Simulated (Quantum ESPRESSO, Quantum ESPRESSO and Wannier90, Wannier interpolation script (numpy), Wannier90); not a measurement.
## 1T MoF2 monolayer: spin Hall conductivity from Wannier functions

Wanted: a Wannier model of 1T MoF2 monolayer with spin–orbit coupling and its spin Hall conductivity.

Main program and level: Quantum ESPRESSO and Wannier90; PBE with U = 2 eV on Mo, plane waves, spinors with spin–orbit coupling; Wannier interpolation.

## 1. The starting structure

The cell holds 3 atoms: 1 Mo and 2 F. Its edges and angles: a = 2.895 Å, b = 2.895 Å, c = 15.430 Å, α = 90.0°, β = 90.0°, γ = 120.0°. own sheet built from covalent radii, 13 A of vacuum; start for a relaxation. Vacuum lies along c.

 

## 2. Coarse relaxation

The built sheet is only a guess, so atoms and in-plane cell are relaxed first, cheaply: no spin–orbit coupling and a coarse mesh. The height of the cell is held.

The input, relax.in:

```
&control
  calculation = 'vc-relax', prefix = 'w', outdir = './tmp', pseudo_dir = './pseudo', forc_conv_thr = 2e-03, etot_conv_thr = 1e-5, nstep = 45
/
&system
  ibrav = 0, nat = 3, ntyp = 2
  ecutwfc = 76
  occupations = 'smearing', smearing = 'fd', degauss = 0.003675
  nspin = 2
  starting_magnetization(1) = 0.214
/
&electrons
  conv_thr = 1e-09, mixing_beta = 0.4, electron_maxstep = 100
/
&ions
/
&cell
  cell_dofree = '2Dxy', press_conv_thr = 2.0
/
CELL_PARAMETERS angstrom
 2.8949200000 0.0000000000 0.0000000000
 -1.4474600000 2.5070740000 0.0000000000
 0.0000000000 0.0000000000 15.4300000000
ATOMIC_SPECIES
 Mo 1.0 Mo.upf
 F 1.0 F.upf
ATOMIC_POSITIONS crystal
 Mo 0.0000000000 0.0000000000 0.5000000000
 F 0.3333333300 0.6666666700 0.5789039300
 F 0.6666666700 0.3333333300 0.4210960700
K_POINTS automatic
 6 6 1 0 0 0
HUBBARD ortho-atomic
 U Mo-4d 2.0
```

Launch:

```bash
$ OMP_NUM_THREADS=1 mpirun -n 4 pw.x -nk 4 -in relax.in > relax.out
```

What it wrote:

```text
[excerpt: banner, timings and solver notes left out]
Program PWSCF v.7.5 starts
     bravais-lattice index     =            0
     lattice parameter (alat)  =       5.4706  a.u.
     unit-cell volume          =     755.7293 (a.u.)^3
     number of atoms/cell      =            3
     number of atomic types    =            2
     number of electrons       =        28.00
     number of Kohn-Sham states=           18
[...]
Called by h_psi:
                                        0.00s GPU  (    1960 calls)
     General routines
     Parallel routines
     Hubbard U routines
=------------------------------------------------------------------------------=
   JOB DONE.
=------------------------------------------------------------------------------=
=------------------------------------------------------------------------------=
   JOB DONE.
=------------------------------------------------------------------------------=
[key lines of the parts left out:]
!    total energy              =    -239.03309713 Ry
total magnetization       =     0.22 Bohr mag/cell
the Fermi energy is     0.7097 ev
convergence has been achieved in  17 iterations
```

Run time: 2.1 min. Hardware: 4 MPI ranks of Arm Neoverse V2, shared host; 8.2 min of CPU time.

Over 9 geometries the lattice constant goes from 2.895 to 2.802 Å and the thickness between the outer atoms from 2.43 to 2.94 Å; the total force ends at 1.0e-4 eV/Å.

## 3. Relaxation

A finer mesh and a tighter force limit carry the relaxation on; a new start also renews the basis for the changed cell.

The input, relax.in:

```
&control
  calculation = 'vc-relax', prefix = 'w', outdir = './tmp', pseudo_dir = './pseudo', forc_conv_thr = 4e-04, etot_conv_thr = 1e-5, nstep = 45
/
&system
  ibrav = 0, nat = 3, ntyp = 2
  ecutwfc = 76
  occupations = 'smearing', smearing = 'fd', degauss = 0.003675
  nspin = 2
  starting_magnetization(1) = 0.214
/
&electrons
  conv_thr = 1e-09, mixing_beta = 0.4, electron_maxstep = 100
/
&ions
/
&cell
  cell_dofree = '2Dxy', press_conv_thr = 0.5
/
CELL_PARAMETERS angstrom
 2.8019206809 0.0000000000 0.0000000000
 -1.4009603404 2.4265344890 0.0000000000
 0.0000000000 0.0000000000 15.4300000000
ATOMIC_SPECIES
 Mo 1.0 Mo.upf
 F 1.0 F.upf
ATOMIC_POSITIONS crystal
 Mo -0.0000000000 -0.0000000000 0.5000000000
 F 0.3333333333 0.6666666667 0.5951647403
 F 0.6666666667 0.3333333333 0.4048352597
K_POINTS automatic
 9 9 1 0 0 0
HUBBARD ortho-atomic
 U Mo-4d 2.0
```

What it wrote:

```text
[excerpt: banner, timings and solver notes left out]
[banner, memory and clock lines left out]
     bravais-lattice index     =            0
     lattice parameter (alat)  =       5.2949  a.u.
     unit-cell volume          =     707.9537 (a.u.)^3
     number of atoms/cell      =            3
     number of atomic types    =            2
     number of electrons       =        28.00
[...]
total   stress  (Ry/bohr**3)                   (kbar)     P=       -0.58
  -0.00000034   0.00000000   0.00000000           -0.05        0.00        0.00
   0.00000000  -0.00000034   0.00000000            0.00       -0.05        0.00
   0.00000000   0.00000000  -0.00001117            0.00        0.00       -1.64
     XML data file, charge density, pseudopotentials, collected wavefunctions
                                        0.00s GPU  (    1431 calls)
     Hubbard U routines
     Hubbard U routines
[key lines of the parts left out:]
!    total energy              =    -239.03649132 Ry
total magnetization       =     0.17 Bohr mag/cell
the Fermi energy is     0.8442 ev
convergence has been achieved in  16 iterations
```

The job ended after 99 s (4 MPI ranks).

Over 6 geometries the lattice constant goes from 2.802 to 2.795 Å and the thickness between the outer atoms from 2.94 to 2.94 Å; the total force ends at 0.0071 eV/Å.

## 4. SCF on spinors

Anomalous and spin Hall currents need spin–orbit coupling here, so the states are spinors from the start. The run fixes the density and the energy scale for the windows of the Wannier step. With the coupling on, the direction of the moments lowers the symmetry and decides which components may be finite.

Starting order: parallel moments, majority spin along (0.00, 0.00, 1.00).

The input, scf.in:

```
&control
  calculation = 'scf', prefix = 'w', outdir = './tmp', pseudo_dir = './pseudo'
/
&system
  ibrav = 0, nat = 3, ntyp = 2
  ecutwfc = 71
  occupations = 'smearing', smearing = 'fd', degauss = 0.003675
  nbnd = 39
  noncolin = .true., lspinorb = .true.
  starting_magnetization(1) = 0.214, angle1(1) = 0.0000, angle2(1) = 0.0000
/
&electrons
  conv_thr = 1e-09, mixing_beta = 0.4, mixing_mode = 'plain', electron_maxstep = 100
/
CELL_PARAMETERS angstrom
 2.79513617 0.00000000 0.00000000
 -1.39756808 2.42065893 0.00000000
 0.00000000 0.00000000 15.43000000
ATOMIC_SPECIES
 Mo 1.0 Mo.upf
 F 1.0 F.upf
ATOMIC_POSITIONS crystal
 Mo 0.00000000 0.00000000 0.50000000
 F 0.33333333 0.66666667 0.59524758
 F 0.66666667 0.33333333 0.40475242
K_POINTS automatic
 9 9 1 0 0 0
HUBBARD ortho-atomic
 U Mo-4d 2.0
```

Launch:

```bash
$ OMP_NUM_THREADS=1 mpirun -n 4 pw.x -nk 4 -in scf.in > scf.out
```

What it wrote:

```text
[excerpt: banner, timings and solver notes left out]
[banner, memory and clock lines left out]
     bravais-lattice index     =            0
     lattice parameter (alat)  =       5.2820  a.u.
     unit-cell volume          =     704.5294 (a.u.)^3
     number of atoms/cell      =            3
     number of atomic types    =            2
     number of electrons       =        28.00
     number of Kohn-Sham states=           39
     kinetic-energy cutoff     =      71.0000  Ry
     charge density cutoff     =     284.0000  Ry
     scf convergence threshold =      1.0E-09
     mixing beta               =       0.4000
     number of iterations used =            8  plain     mixing
     Exchange-correlation= PBE
                           (   1   4   3   4   0   0   0)
     Noncollinear calculation with spin-orbit
     Hubbard projectors: ortho-atomic
     Hubbard parameters of DFT+U (Dudarev formulation) in eV:
     U(Mo-4d) =  2.0000
     Internal variables: lda_plus_u =T, lda_plus_u_kind = 0
     Internal variables: orbital_resolved =F, hub_pot_fix =F, apply_U = F
     celldm(1)=   5.282042  celldm(2)=   0.000000  celldm(3)=   0.000000
     celldm(4)=   0.000000  celldm(5)=   0.000000  celldm(6)=   0.000000
     crystal axes: (cart. coord. in units of alat)
               a(1) = (   1.000000   0.000000   0.000000 )
               a(2) = (  -0.500000   0.866025   0.000000 )
               a(3) = (   0.000000   0.000000   5.520304 )
     reciprocal axes: (cart. coord. in units 2 pi/alat)
               b(1) = (  1.000000  0.577350 -0.000000 )
               b(2) = (  0.000000  1.154701  0.000000 )
               b(3) = (  0.000000 -0.000000  0.181149 )
     PseudoPot. # 1 for Mo read from file:
     ./pseudo/Mo.upf
     Pseudo is Norm-conserving + core correction, Zval = 14.0
     Generated using ONCVPSP code by D. R. Hamann
     PseudoPot. # 2 for F  read from file:
     ./pseudo/F.upf
     Pseudo is Norm-conserving + core correction, Zval =  7.0
     Generated using ONCVPSP code by D. R. Hamann
     atomic species   valence    mass     pseudopotential
     Mo               14.00     1.00000     Mo( 1.00)
     F                 7.00     1.00000     F ( 1.00)
     12 Sym. Ops., with inversion, found
   Cartesian axes
     site n.     atom                  positions (alat units)
         1        Mo     tau(   1) = (   0.0000000   0.0000000   2.7601518  )
[... cut ...]
          k = 0.1111 0.5774 0.0000 (  7141 PWs)   bands (ev):
   -61.1725 -61.1720 -37.2265 -37.2232 -34.9857 -34.9840 -34.4576 -34.4565
   -24.6090 -24.6090 -24.3095 -24.3094  -8.0555  -8.0548  -7.1234  -7.1231
    -7.0201  -7.0195  -6.3609  -6.3607  -5.8704  -5.8702  -5.7907  -5.7901
    -2.7465  -2.7426   1.8961   1.9006   2.1407   2.1451   2.7548   2.7557
     3.5537   3.5561   8.0376   8.0379  11.4600  11.5444  11.5449
          k = 0.2222 0.3849 0.0000 (  7131 PWs)   bands (ev):
   -61.1945 -61.1940 -37.1672 -37.1639 -34.8797 -34.8775 -34.4883 -34.4877
   -24.5329 -24.5328 -24.4582 -24.4581  -7.4557  -7.4544  -7.1168  -7.1161
    -6.7363  -6.7361  -6.5384  -6.5375  -6.0679  -6.0676  -5.8285  -5.8282
    -1.5462  -1.5445  -0.7794  -0.7760   2.3684   2.3731   2.7886   2.7897
     3.2652   3.2670   7.2339   7.2340   9.1907   9.1912   9.2037
          k = 0.2222 0.5132 0.0000 (  7137 PWs)   bands (ev):
   -61.1637 -61.1632 -37.2178 -37.2145 -34.9056 -34.9040 -34.6110 -34.6099
   -24.5180 -24.5179 -24.3692 -24.3691  -7.6508  -7.6499  -7.1594  -7.1589
    -6.8674  -6.8670  -6.5263  -6.5256  -6.2848  -6.2844  -5.9796  -5.9794
    -1.6357  -1.6324   0.3181   0.3216   2.0276   2.0316   2.9053   2.9060
     3.2565   3.2580   9.6967   9.6970  11.1392  11.1394  11.2511
          k = 0.3333 0.5774 0.0000 (  7155 PWs)   bands (ev):
   -61.1519 -61.1513 -37.2269 -37.2236 -34.7975 -34.7970 -34.7875 -34.7842
   -24.4378 -24.4378 -24.4105 -24.4103  -7.3019  -7.3017  -7.3009  -7.3001
    -7.0679  -7.0678  -6.4488  -6.4487  -6.4100  -6.4093  -6.2097  -6.2096
    -0.4680  -0.4651  -0.3728  -0.3719   1.5144   1.5153   3.0585   3.0587
     3.0874   3.0892  12.1103  12.1103  12.5000  12.5005  12.6016
     the Fermi energy is     0.7918 ev
!    total energy              =    -239.02053147 Ry
     estimated scf accuracy    <          9.2E-10 Ry
     smearing contrib. (-TS)   =      -0.00119959 Ry
     internal energy E=F+TS    =    -239.01933188 Ry
     The total energy is F=E-TS. E is the sum of the following terms:
     one-electron contribution =   -1162.89992448 Ry
     hartree contribution      =     585.59273779 Ry
     xc contribution           =     -42.73016440 Ry
     ewald contribution        =     380.87829802 Ry
     Hubbard energy            =       0.13972119 Ry
     total magnetization       =    -0.00     0.00    -0.00 Bohr mag/cell
     absolute magnetization    =     0.00 Bohr mag/cell
     convergence has been achieved in  42 iterations
     XML data file, charge density, pseudopotentials, collected wavefunctions
                                        0.00s GPU  (     492 calls)
     Hubbard U routines
Note: The following floating-point exceptions are signalling: IEEE_UNDERFLOW_FLAG
Note: The following floating-point exceptions are signalling: IEEE_UNDERFLOW_FLAG
Note: The following floating-point exceptions are signalling: IEEE_UNDERFLOW_FLAG
Note: The following floating-point exceptions are signalling: IEEE_UNDERFLOW_FLAG
Note: The following floating-point exceptions are signalling: IEEE_UNDERFLOW_FLAG
Note: The following floating-point exceptions are signalling: IEEE_UNDERFLOW_FLAG
Note: The following floating-point exceptions are signalling: IEEE_UNDERFLOW_FLAG
```

It took 2 min on 4 MPI ranks.

This step gave:

```yaml
fermi_energy: 0.7918 eV
magnetization: 0, 0, 0 μB
absolute_magnetization: 0 μB
```

Spin moment in the sphere by atom:

```tsv
atom	x (μB)	y (μB)	z (μB)	size
Mo1	0.0000	0.0000	-0.0002	0.0002
F2	0.0000	0.0000	0.0000	0.0000
F3	0.0000	0.0000	0.0000	0.0000
```

The moments are lost.

## 5. Reference path

A path that lies mostly off the mesh serves as the test of the interpolation.

The input, bands.in:

```
&control
  calculation = 'bands', prefix = 'w', outdir = './tmp', pseudo_dir = './pseudo', verbosity = 'low'
/
&system
  ibrav = 0, nat = 3, ntyp = 2
  ecutwfc = 71
  occupations = 'smearing', smearing = 'fd', degauss = 0.003675
  nbnd = 39
  noncolin = .true., lspinorb = .true.
  starting_magnetization(1) = 0.214, angle1(1) = 0.0000, angle2(1) = 0.0000
/
&electrons
  conv_thr = 1e-09, mixing_beta = 0.4, mixing_mode = 'plain', electron_maxstep = 100, diago_full_acc = .true.
/
CELL_PARAMETERS angstrom
 2.79513617 0.00000000 0.00000000
 -1.39756808 2.42065893 0.00000000
 0.00000000 0.00000000 15.43000000
ATOMIC_SPECIES
 Mo 1.0 Mo.upf
 F 1.0 F.upf
ATOMIC_POSITIONS crystal
 Mo 0.00000000 0.00000000 0.50000000
 F 0.33333333 0.66666667 0.59524758
 F 0.66666667 0.33333333 0.40475242
K_POINTS crystal_b
4
 0.00000000 0.00000000 0.00000000 10
 0.50000000 -0.00000000 0.00000000 10
 0.33333333 0.33333333 0.00000000 10
 0.00000000 0.00000000 0.00000000 10
HUBBARD ortho-atomic
 U Mo-4d 2.0
```

Launch:

```bash
$ OMP_NUM_THREADS=1 mpirun -n 4 pw.x -nk 4 -in bands.in > bands.out
```

What it wrote:

```text
[excerpt: banner, timings and solver notes left out]
[banner, memory and clock lines left out]
     bravais-lattice index     =            0
     lattice parameter (alat)  =       5.2820  a.u.
     unit-cell volume          =     704.5294 (a.u.)^3
     number of atoms/cell      =            3
     number of atomic types    =            2
     number of electrons       =        28.00
     number of Kohn-Sham states=           39
     kinetic-energy cutoff     =      71.0000  Ry
     charge density cutoff     =     284.0000  Ry
     Exchange-correlation= PBE
[...]
0.00s GPU  (     336 calls)
     Hubbard U routines
Note: The following floating-point exceptions are signalling: IEEE_UNDERFLOW_FLAG
Note: The following floating-point exceptions are signalling: IEEE_UNDERFLOW_FLAG
Note: The following floating-point exceptions are signalling: IEEE_UNDERFLOW_FLAG
Note: The following floating-point exceptions are signalling: IEEE_UNDERFLOW_FLAG
Note: The following floating-point exceptions are signalling: IEEE_UNDERFLOW_FLAG
Note: The following floating-point exceptions are signalling: IEEE_UNDERFLOW_FLAG
Note: The following floating-point exceptions are signalling: IEEE_UNDERFLOW_FLAG
```

The job ended after 69 s (4 MPI ranks).

## 6. Non-self-consistent run

This interface needs every point of a uniform mesh, without symmetry, and many empty states for the outer window.

The input, nscf.in:

```
&control
  calculation = 'nscf', prefix = 'w', outdir = './tmp', pseudo_dir = './pseudo', verbosity = 'low'
/
&system
  ibrav = 0, nat = 3, ntyp = 2
  ecutwfc = 71
  occupations = 'smearing', smearing = 'fd', degauss = 0.003675
  nbnd = 102
  noncolin = .true., lspinorb = .true.
  starting_magnetization(1) = 0.214, angle1(1) = 0.0000, angle2(1) = 0.0000
  nosym = .true., noinv = .true.
/
&electrons
  conv_thr = 1e-09, mixing_beta = 0.4, mixing_mode = 'plain', electron_maxstep = 100, diago_full_acc = .true.
/
CELL_PARAMETERS angstrom
 2.79513617 0.00000000 0.00000000
 -1.39756808 2.42065893 0.00000000
 0.00000000 0.00000000 15.43000000
ATOMIC_SPECIES
 Mo 1.0 Mo.upf
 F 1.0 F.upf
ATOMIC_POSITIONS crystal
 Mo 0.00000000 0.00000000 0.50000000
 F 0.33333333 0.66666667 0.59524758
 F 0.66666667 0.33333333 0.40475242
K_POINTS crystal
36
 0.0000000000 0.0000000000 0.0000000000 0.02777778
 0.0000000000 0.1666666667 0.0000000000 0.02777778
 0.0000000000 0.3333333333 0.0000000000 0.02777778
 ... (the rest of the uniform mesh)
HUBBARD ortho-atomic
 U Mo-4d 2.0
```

Launch:

```bash
$ OMP_NUM_THREADS=1 mpirun -n 4 pw.x -nk 4 -in nscf.in > nscf.out
```

What it wrote:

```text
[excerpt: banner, timings and solver notes left out]
[banner, memory and clock lines left out]
     bravais-lattice index     =            0
     lattice parameter (alat)  =       5.2820  a.u.
     unit-cell volume          =     704.5294 (a.u.)^3
     number of atoms/cell      =            3
     number of atomic types    =            2
     number of electrons       =        28.00
     number of Kohn-Sham states=          102
     kinetic-energy cutoff     =      71.0000  Ry
     charge density cutoff     =     284.0000  Ry
[...]
Hubbard U routines
Note: The following floating-point exceptions are signalling: IEEE_UNDERFLOW_FLAG
Note: The following floating-point exceptions are signalling: IEEE_UNDERFLOW_FLAG
Note: The following floating-point exceptions are signalling: IEEE_UNDERFLOW_FLAG
Note: The following floating-point exceptions are signalling: IEEE_UNDERFLOW_FLAG
Note: The following floating-point exceptions are signalling: IEEE_UNDERFLOW_FLAG
Note: The following floating-point exceptions are signalling: IEEE_UNDERFLOW_FLAG
Note: The following floating-point exceptions are signalling: IEEE_UNDERFLOW_FLAG
[key lines of the parts left out:]
the Fermi energy is     0.7580 ev
```

Wall time 4.2 min (4 MPI ranks); 17 min of CPU time.

## 7. The interface to Wannier90

Overlaps between neighbouring points give spreads and the position operator; the spin matrices serve the spin current.

The input, pw2wan.in:

```
&inputpp
  outdir = './tmp', prefix = 'w', seedname = 'w'
  write_mmn = .true., write_amn = .true., write_spn = .true., spn_formatted = .true.
/
```

Launch:

```bash
$ OMP_NUM_THREADS=1 mpirun -n 4 pw2wannier90.x -in pw2wan.in > pw2wannier90.out
```

What it wrote:

```text
[excerpt: banner, timings and solver notes left out]
[banner, memory and clock lines left out]
     Reading nscf_save data
     ./tmp/w.save/
     IMPORTANT: XC functional enforced from input :
     Exchange-correlation= PBE
                           (   1   4   3   4   0   0   0)
     Any further DFT definition will be discarded
     Please, verify this is what you really want
     Reading collected, re-writing distributed wavefunctions
      Spin CASE ( non-collinear )
  Wannier mode is: standalone
  -----------------
  *** Reading nnkp
  -----------------
[...]
0.000000    0.000000    2.760152  2  1  1    1.000000
[... cut ...]
  *** Compute  A projections
  Number of local k points =       36
  AMN calculated
  ---------------
  *** Compute  M
  ---------------
  Number of local k points =       36
  MMN calculated
  ------------------
  *** Compute  Spin
  ------------------
  Number of local k points =       36
  SPIN calculated
  *** Orbital terms are not computed
  *** SHC terms are not computed
  ----------------
  *** Write bands
  ----------------
  *** Plot info is not printed
  *** Parity info is not printed
  ------------
  *** Stop pp
  ------------
     Internal routines:
     Internal routines:
```

It took 38 s on 4 MPI ranks.

(Continued in part 2 of 2.)

[Logs and program files are shortened in this print: banners, set-up blocks, solver, clock and traceback lines can be left out without a mark of their own.]

[Logs are printed without paths, hosts, clocks, repeated set-up lines and the standing remarks that a program may print on its own settings, such as how far it seeks lower states.]

[Hosts, paths, dates, database ids (printed as entryN), source tags and the programs' standing remarks are cut or masked in the printed files.]

[Where a cell is said to come from a database of computed structures, the database is the Materials Project.]

[Lattice constants of own cells that a recipe calls measured were typed without a cited source.]
